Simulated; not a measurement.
# Simulated STM of Al(100)-c(2x2)-Si, bridge site, part 3 of 4

Wanted: filled- and empty-state images of Al(100)-c(2x2)-Si, bridge site.

Plane-wave DFT, r2SCAN, built-in PAW (the session's first sound run).

So far, work function, upper face (eV): step 2 (relaxation) 5.21; step 3 (images and spectra) 5.19.

### 4. Another functional: hamiltonian.xc = "rpbe"

This step: plane-wave DFT, RPBE, built-in PAW; Tersoff-Hamann images, but for the change named below.

The geometry is kept and the functional is RPBE; other changes against the main runs: but for the change named below files and cutoff 500 → 420.

input.yaml

```yaml
crystal:
  lattice:
    - [4.05, 0.0, 0.0]
    - [0.0, 4.05, 0.0]
    - [0.0, 0.0, 24.9584498931]
  atoms:
    - { symbol: Al, position: [0.0, 0.5, 0.3405660222] }
    - { symbol: Al, position: [0.5, 0.0, 0.3405660222] }
    - { symbol: Al, position: [0.0, 0.0, 0.4217008686] }
    - { symbol: Al, position: [0.5, 0.5, 0.4217008686] }
    - { symbol: Al, position: [0.0003582672, 0.5003582672, 0.5034634998] }
    - { symbol: Al, position: [0.4996417328, -0.0003582672, 0.5034634998] }
    - { symbol: Al, position: [-0.0067812401, 0.0067812401, 0.5840100998] }
    - { symbol: Al, position: [0.5067812401, 0.4932187599, 0.5840100998] }
    - { symbol: Si, position: [0.25, 0.75, 0.6631821168] }
kpoints:
  mp_grid: { grid: [16, 16, 1] }
hamiltonian:
  xc: rpbe
scf:
  occupations: { method: fermi_dirac, width: 0.05 }
  convergence: { dr2_threshold: 1.0e-09 }
  n_extra_bands: 20
efield:
  axis: 3
  dipole_correction: true
  ramp_position: 0.97
  ramp_width: 0.06
output:
  band_densities: [{ e_range: [-0.4, 0] }, { e_range: [0, 0.4] }]
  write_potential: true
  write_density: true
  volumetric_format: npy
```

Run with:

```console
$ dft run input.yaml --threads 2 --pin off --max-ram 3072MiB --backend cpu --events-out ev --progress --plain --runs-dir out
```

Numbers of over 12 decimals in the logs are rounded to 6 here.

Log:

```text
[...]
Crystal: 9 atoms, lattice volume = 409.381 Å³
Basis set: ecut = 420 eV, 8051 PW (Γ)
Bands: 34, of which v1, the nominal top of the filled ones, is band 14 counted from 1 (13 counted from 0)
Symmetry: 4 space group operations
[...]
k-points: 73 of 256
[...]
SCF iter   1: F=—  HF=-4959.561600 eV  |F-HF|=—  |Δ(HF+E_count)|=         —  Δρ=1.95e-3  dr2=2.31e-1  ethr=1.77e-3  p=-0.090 e·Å  D=-3.96e-2 V/Å  ΔV_dip=0.99 eV  dr2_dipole=1.01e-1  V_vac-E_F(+/−)=5.02/4.03 eV  ⟨swp⟩=8.5  Hψ=15484  notcnv=0  defer=439
[...]
SCF iter   8: F=-4959.552420 eV  HF=-4959.552420 eV  |F-HF|=1.56e-10  |Δ(HF+E_count)|=   3.33e-9  Δρ=1.68e-7  dr2=1.72e-10  ethr=3.57e-12  p=-0.064 e·Å  D=-2.85e-2 V/Å  ΔV_dip=0.71 eV  dr2_dipole=6.47e-12  V_vac-E_F(+/−)=4.98/4.27 eV  ⟨swp⟩=18.1  Hψ=17200  notcnv=0
SCF 1 converged in 8 iterations: F = -4959.552420 eV  dr2 = 1.72e-10
[...]
SCF converged after 8 iterations
Free energy (F): -4959.552420 eV
[...]
Internal energy: -4959.518331 eV  (E = F + TS)
E sigma→0 (E₀):  -4959.535376 eV
Entropy (-TS):   -0.034090 eV (-3.788 meV/atom)
Fermi energy:    0.028854 eV
Dipole field:    D = -0.028487 V/Å  (p = -0.064449 e·Å, saw-weighted, corrected)
Work function:   Φ+ = 4.9814 eV   Φ− = 4.2704 eV
[...]
--- Band table (eV; the first three rows and the last of 73) ---
  k-point 0: bands = [... 10 lower, -1.2081, -1.0847, -0.3591, 0.0432, 0.2892, 0.7137, 0.7712, 1.5590, ... 16 higher]
  k-point 1: bands = [... 10 lower, -1.0881, -0.6387, -0.3171, 0.0097, 0.3940, 0.7035, 1.0020, 1.5345, ... 16 higher]
  k-point 2: bands = [... 10 lower, -1.0488, -0.9446, -0.1792, 0.5635, 0.6681, 0.6778, 1.4071, 1.5129, ... 16 higher]
  k-point 72: bands = [... 10 lower, -2.9377, -2.7770, -2.3629, -1.2766, -0.9656, -0.2801, -0.0768, 0.8908, ... 16 higher]
--- Band densities, each state counted as filled ---
  window                                       electrons  max residual (eV)  cut levels
  e_range: [-0.4, 0]                            1.695312             9.8e-6           0
  e_range: [0, 0.4]                             1.796875             1.0e-4           0
```

Wall time 69 s (2 threads of Intel Xeon Platinum 8259CL at 2.50GHz (Skylake/Cascade Lake), shared host); peak memory 1.5 GiB.

This step gave:

```yaml
energy_at_zero_smearing: -4959.5354 eV
work_function_upper_face: 4.981 eV
work_function_lower_face: 4.270 eV
dipole_along_the_normal: -0.06445 e·Å
decay_constant_at_minus_0p4_v: 1.301 Å⁻¹
decay_constant_at_plus_0p4_v: 1.238 Å⁻¹
step_between_the_vacuum_levels: 0.7110 eV
```

Tip height over the top atom over a1 and a2. Constant current at the density 1.895e-04 e/Å^3, sample bias -0.4 V.

Ten even steps from '_' (1.59 Å) to '@' (2.87 Å), each cell a mean:
```
####%%%%%%%%%%%%%%%%%%%%%%%%####****++++============++++****
##%%%%%%@@@@@@@@@@@@@@@@%%%%%%####****++++========++++****##
%%%%%%@@@@@@@@@@@@@@@@@@@@%%%%%%####****++++====++++****####
%%%%@@@@@@@@@@@@@@@@@@@@@@@@%%%%####****++++++++++++****####
%%%%@@@@@@@@@@@@@@@@@@@@@@@@%%%%%%####**++++++++++++**####%%
%%%%@@@@@@@@@@@@@@@@@@@@@@@@%%%%%%####**++++++++++++**####%%
%%%%@@@@@@@@@@@@@@@@@@@@@@@@%%%%####****++++++++++++****####
%%%%%%@@@@@@@@@@@@@@@@@@@@%%%%%%####****++++====++++****####
##%%%%%%@@@@@@@@@@@@@@@@%%%%%%####****++++========++++****##
####%%%%%%%%%%@@@@%%%%%%%%%%######**++++============++++****
**####%%%%%%%%%%%%%%%%%%%%####******++====--------====++++**
****########################****++++====----::::----====++++
++********############********++++====--::::::::::::----==++
==++++++****************++++++====----::::........::::----==
======++++++++++++++++++++======----::....________....::::--
--======++++++++++++++++======----::....____________....::--
--========++++++++++++======------::....____________....::--
--====++++++++++++++++++++====----::::....________....::::--
==++++++++************++++++======--::::............::::--==
++++********########********++++====----::::....::::----====
******####################******++++==----::::::::--====++++
**######%%%%%%%%%%%%%%%%######****++++====--------====++++**
```
Columns: a1 from 0 to 0.967; rows upwards: a2 from 0 to 0.967.

Tip height over the top atom over a1 and a2. Constant current at the density 2.078e-04 e/Å^3, sample bias +0.4 V.

Ten even steps from '0' (1.73 Å) to '9' (2.85 Å), each cell a mean:
```
677888888888887776654443444556
778889999999888776655444445566
788899999999988877665544455667
888999999999998877665555556677
889999999999998877665555556677
889999999999998877665555556677
889999999999988877665555556677
888999999999988776655544556677
788899999998887776554444455677
778888898888877766544444455667
777888888887776655443333445566
667777777777666554433222334456
566667777766655443322212233445
555666666665554433211111122344
445555555555444332110000012233
344455555554443322110000001223
334445555554444332110000001122
344455555555544433211000001123
444555666666555443322110011223
455666667766666554432211122334
566677777777776655443322223345
667777888888777665544333334455
```
Columns: a1 from 0 to 0.967; rows upwards: a2 from 0 to 0.967.

The work function comes to 4.98 eV, -0.21 eV from the first level.

### 5. Another functional: hamiltonian.xc = "lda"

This step: plane-wave DFT, LDA, built-in PAW; Tersoff-Hamann images, but for the change named below.

The geometry is kept and the functional is LDA; other changes against the main runs: but for the change named below files and cutoff 500 → 420.

Changes to input.yaml since step 4:

```diff
@@ -18,3 +18,3 @@
 hamiltonian:
-  xc: rpbe
+  xc: lda
 scf:
```

Log:

```text
[...]
Crystal: 9 atoms, lattice volume = 409.381 Å³
Basis set: ecut = 420 eV, 8051 PW (Γ)
Bands: 34, of which v1, the nominal top of the filled ones, is band 14 counted from 1 (13 counted from 0)
Symmetry: 4 space group operations
[...]
k-points: 73 of 256
[...]
SCF iter   1: F=—  HF=-4708.113122 eV  |F-HF|=—  |Δ(HF+E_count)|=         —  Δρ=2.63e-3  dr2=3.85e-1  ethr=1.77e-3  p=-0.090 e·Å  D=-3.96e-2 V/Å  ΔV_dip=0.99 eV  dr2_dipole=1.72e-1  V_vac-E_F(+/−)=5.31/4.32 eV  ⟨swp⟩=8.4  Hψ=15429  notcnv=0  defer=454
[...]
SCF iter   8: F=-4708.094357 eV  HF=-4708.094357 eV  |F-HF|=2.73e-11  |Δ(HF+E_count)|=   1.26e-9  Δρ=9.77e-8  dr2=6.56e-11  ethr=3.57e-12  p=-0.062 e·Å  D=-2.73e-2 V/Å  ΔV_dip=0.68 eV  dr2_dipole=1.00e-13  V_vac-E_F(+/−)=5.16/4.48 eV  ⟨swp⟩=3.2  Hψ=4994  notcnv=0
SCF 1 converged in 8 iterations: F = -4708.094357 eV  dr2 = 6.56e-11
[...]
SCF converged after 8 iterations
Free energy (F): -4708.094357 eV
[...]
Internal energy: -4708.060059 eV  (E = F + TS)
E sigma→0 (E₀):  -4708.077208 eV
Entropy (-TS):   -0.034298 eV (-3.811 meV/atom)
Fermi energy:    -0.202964 eV
Dipole field:    D = -0.027323 V/Å  (p = -0.061815 e·Å, saw-weighted, corrected)
Work function:   Φ+ = 5.1643 eV   Φ− = 4.4824 eV
[...]
--- Band table (eV; the first three rows and the last of 73) ---
  k-point 0: bands = [... 10 lower, -1.4103, -1.3547, -0.6505, -0.2071, 0.0533, 0.5030, 0.5528, 1.3071, ... 16 higher]
  k-point 1: bands = [... 10 lower, -1.3628, -0.8997, -0.5688, -0.2185, 0.1431, 0.4583, 0.7728, 1.2810, ... 16 higher]
  k-point 2: bands = [... 10 lower, -1.2954, -1.1912, -0.4002, 0.3198, 0.3770, 0.4431, 1.1438, 1.2700, ... 16 higher]
  k-point 72: bands = [... 10 lower, -3.1752, -3.0088, -2.5934, -1.4999, -1.2083, -0.5060, -0.3313, 0.6449, ... 16 higher]
--- Band densities, each state counted as filled ---
  window                                       electrons  max residual (eV)  cut levels
  e_range: [-0.4, 0]                            1.726562             1.2e-5           0
  e_range: [0, 0.4]                             1.789062             3.4e-4           0
```

Elapsed: 79 s, on 2 threads; peak memory 1.4 GiB.

Numbers from this step:

```yaml
energy_at_zero_smearing: -4708.0772 eV
work_function_upper_face: 5.164 eV
work_function_lower_face: 4.482 eV
dipole_along_the_normal: -0.06182 e·Å
decay_constant_at_minus_0p4_v: 1.329 Å⁻¹
decay_constant_at_plus_0p4_v: 1.274 Å⁻¹
step_between_the_vacuum_levels: 0.6819 eV
```

Tip height over the top atom over a1 and a2. Constant current at the density 1.901e-04 e/Å^3, sample bias -0.4 V.

Values in Å, 12 rows by 16 columns, each cell a mean:
```
2.58 2.65 2.71 2.74 2.74 2.73 2.69 2.62 2.53 2.41 2.30 2.21 2.18 2.24 2.35 2.47
2.65 2.73 2.78 2.81 2.82 2.80 2.76 2.69 2.60 2.49 2.38 2.29 2.26 2.32 2.43 2.55
2.69 2.76 2.82 2.85 2.85 2.84 2.80 2.73 2.64 2.53 2.42 2.33 2.30 2.36 2.47 2.58
2.68 2.76 2.81 2.84 2.84 2.83 2.79 2.72 2.63 2.52 2.41 2.32 2.29 2.35 2.46 2.58
2.62 2.70 2.76 2.79 2.79 2.77 2.73 2.67 2.58 2.47 2.35 2.26 2.23 2.29 2.40 2.52
2.53 2.61 2.67 2.70 2.70 2.69 2.64 2.58 2.48 2.37 2.25 2.16 2.14 2.20 2.30 2.42
2.39 2.47 2.53 2.56 2.57 2.55 2.50 2.44 2.34 2.23 2.11 2.01 1.99 2.05 2.16 2.28
2.24 2.32 2.38 2.41 2.42 2.40 2.36 2.29 2.19 2.07 1.95 1.86 1.84 1.90 2.00 2.12
2.13 2.21 2.27 2.30 2.31 2.29 2.25 2.18 2.08 1.96 1.85 1.76 1.74 1.79 1.90 2.02
2.16 2.24 2.30 2.33 2.34 2.32 2.27 2.20 2.10 1.99 1.87 1.79 1.77 1.82 1.93 2.05
2.30 2.38 2.44 2.47 2.48 2.46 2.42 2.35 2.25 2.13 2.01 1.92 1.90 1.96 2.07 2.19
2.45 2.53 2.59 2.62 2.62 2.60 2.56 2.49 2.40 2.28 2.16 2.07 2.05 2.11 2.22 2.34
```
Columns: a1 from 0 to 0.967; rows upwards: a2 from 0 to 0.967.

Tip height over the top atom over a1 and a2. Constant current at the density 2.091e-04 e/Å^3, sample bias +0.4 V.

Values in Å, 12 rows by 16 columns, each cell a mean:
```
2.54 2.62 2.68 2.71 2.73 2.72 2.69 2.63 2.56 2.46 2.36 2.28 2.23 2.26 2.34 2.44
2.62 2.70 2.75 2.78 2.79 2.78 2.75 2.69 2.61 2.52 2.42 2.34 2.31 2.34 2.43 2.53
2.67 2.74 2.79 2.82 2.82 2.81 2.77 2.72 2.63 2.54 2.44 2.37 2.35 2.39 2.48 2.58
2.67 2.74 2.79 2.81 2.82 2.80 2.76 2.70 2.61 2.52 2.42 2.35 2.34 2.39 2.48 2.58
2.63 2.70 2.74 2.77 2.77 2.75 2.70 2.64 2.55 2.45 2.35 2.29 2.29 2.35 2.45 2.55
2.56 2.63 2.67 2.69 2.69 2.66 2.61 2.54 2.45 2.35 2.25 2.20 2.21 2.28 2.38 2.47
2.44 2.51 2.55 2.57 2.56 2.53 2.48 2.41 2.31 2.21 2.11 2.06 2.08 2.16 2.26 2.36
2.32 2.38 2.42 2.44 2.44 2.41 2.36 2.28 2.19 2.08 1.99 1.94 1.95 2.03 2.13 2.23
2.20 2.27 2.32 2.35 2.35 2.33 2.29 2.22 2.13 2.03 1.94 1.87 1.86 1.92 2.01 2.11
2.19 2.27 2.33 2.36 2.38 2.37 2.33 2.28 2.20 2.10 2.00 1.92 1.88 1.91 1.98 2.08
2.28 2.37 2.43 2.48 2.49 2.49 2.46 2.41 2.33 2.24 2.13 2.04 1.99 2.00 2.08 2.18
2.42 2.50 2.56 2.60 2.62 2.61 2.58 2.53 2.45 2.36 2.26 2.17 2.12 2.13 2.21 2.31
```
Columns: a1 from 0 to 0.967; rows upwards: a2 from 0 to 0.967.

The work function comes to 5.16 eV, -0.03 eV from the first level.

### 6. The same run with other settings

This step: plane-wave DFT, r2SCAN, built-in PAW; Tersoff-Hamann images.

A run with a changed input: it repeats the earlier run that gave the images with kpoints.mp_grid.grid from [16, 16, 1] to [4, 4, 1]; its output block differs too.

Changes to input.yaml since step 5:

```diff
@@ -16,5 +16,5 @@
 kpoints:
-  mp_grid: { grid: [16, 16, 1] }
+  mp_grid: { grid: [4, 4, 1] }
 hamiltonian:
-  xc: lda
+  xc: r2scan
 scf:
```

Log:

```text
[...]
Crystal: 9 atoms, lattice volume = 409.381 Å³
Basis set: ecut = 500 eV, 10499 PW (Γ), exchange–correlation on 120×120×768 points (64 copies of the dense FFT grid, shifted against one another)
Bands: 34, of which v1, the nominal top of the filled ones, is band 14 counted from 1 (13 counted from 0)
Symmetry: 4 space group operations
[...]
k-points: 7 of 16
[...]
SCF iter   1: F=—  HF=-4958.626738 eV  |F-HF|=—  |Δ(HF+E_count)|=         —  Δρ=3.50e-3  dr2=4.18e-1  dr2_τ=3.18e-2  ethr=1.77e-3  p=-0.090 e·Å  D=-3.96e-2 V/Å  ΔV_dip=0.99 eV  dr2_dipole=6.25e-2  V_vac-E_F(+/−)=5.24/4.25 eV  ⟨swp⟩=7.9  Hψ=1454  notcnv=0  defer=49
[...]
SCF iter  10: F=-4958.655379 eV  HF=-4958.655379 eV  |F-HF|=2.52e-10  |Δ(HF+E_count)|=   1.42e-9  Δρ=1.04e-7  dr2=2.91e-10  dr2_τ=7.02e-13  ethr=3.57e-12  p=-0.074 e·Å  D=-3.26e-2 V/Å  ΔV_dip=0.81 eV  dr2_dipole=9.03e-11  V_vac-E_F(+/−)=5.27/4.46 eV  ⟨swp⟩=17.3  Hψ=1693  notcnv=0
SCF 1 converged in 10 iterations: F = -4958.655379 eV  dr2 = 2.91e-10
[...]
SCF converged after 10 iterations
Free energy (F): -4958.655379 eV
[...]
Internal energy: -4958.623692 eV  (E = F + TS)
E sigma→0 (E₀):  -4958.639535 eV
Entropy (-TS):   -0.031687 eV (-3.521 meV/atom)
Fermi energy:    -0.206912 eV
Dipole field:    D = -0.032630 V/Å  (p = -0.073821 e·Å, saw-weighted, corrected)
Work function:   Φ+ = 5.2703 eV   Φ− = 4.4559 eV
[...]
--- Band table (eV; the first three rows and the last of 7) ---
  k-point 0: bands = [... 10 lower, -1.3064, -1.1425, -0.4185, -0.0376, 0.1938, 0.6229, 0.6899, 1.5661, ... 16 higher]
  k-point 1: bands = [... 10 lower, -0.9946, -0.8418, -0.6202, 0.4426, 0.9159, 1.4790, 1.5775, 1.9741, ... 16 higher]
  k-point 2: bands = [... 10 lower, -0.5224, -0.4282, -0.1815, 0.7107, 0.7414, 0.7440, 1.1864, 1.3975, ... 16 higher]
  k-point 6: bands = [... 10 lower, -3.1951, -3.0185, -2.5774, -1.4466, -1.1219, -0.3985, -0.1583, 0.8335, ... 16 higher]
--- Band densities, each state counted as filled ---
  window                                       electrons  max residual (eV)  cut levels
  e_range: [-0.4, 0]                            2.000000             6.4e-6           0
  e_range: [0, 0.4]                             1.375000             4.4e-5           0
```

Elapsed: 25 s, on 2 threads; peak memory 1.1 GiB.

```
                                      quantity  this run  earlier run  difference
                work function, upper face (eV)     5.270        5.191       0.080
                work function, lower face (eV)     4.456        4.422       0.034
                 dipole along the normal (e·Å)  -0.07382     -0.06971     -0.0041
                decay constant at -0.4 V (Å⁻¹)     1.343        1.365      -0.022
corrugation at -0.4 V, setpoint from 2.5 Å (Å)    0.8554        1.232       -0.38
                decay constant at +0.4 V (Å⁻¹)     1.284        1.302      -0.018
corrugation at +0.4 V, setpoint from 2.5 Å (Å)     1.110        1.036       0.074
```

What moves beyond 0.01 in its unit (for the dipole 0.5 % and 5e-5 e·Å, for corrugations under 0.1 Å a tenth of their size): corrugation at -0.4 V, setpoint from 2.5 Å (-0.376 Å), dipole along the normal (-0.00412 e·Å), work function, upper face (+0.0796 eV), corrugation at +0.4 V, setpoint from 2.5 Å (+0.0737 Å) and work function, lower face (+0.0342 eV), among others.

The change shows in the results, which are not taken further.

[end of part 3 of 4]

[Logs are printed without paths, hosts, clocks, repeated set-up lines and the standing remarks that a program may print on its own settings, such as how far it seeks lower states.]

[Hosts, paths, dates, database ids (printed as entryN), source tags and the programs' standing remarks are cut or masked in the printed files.]
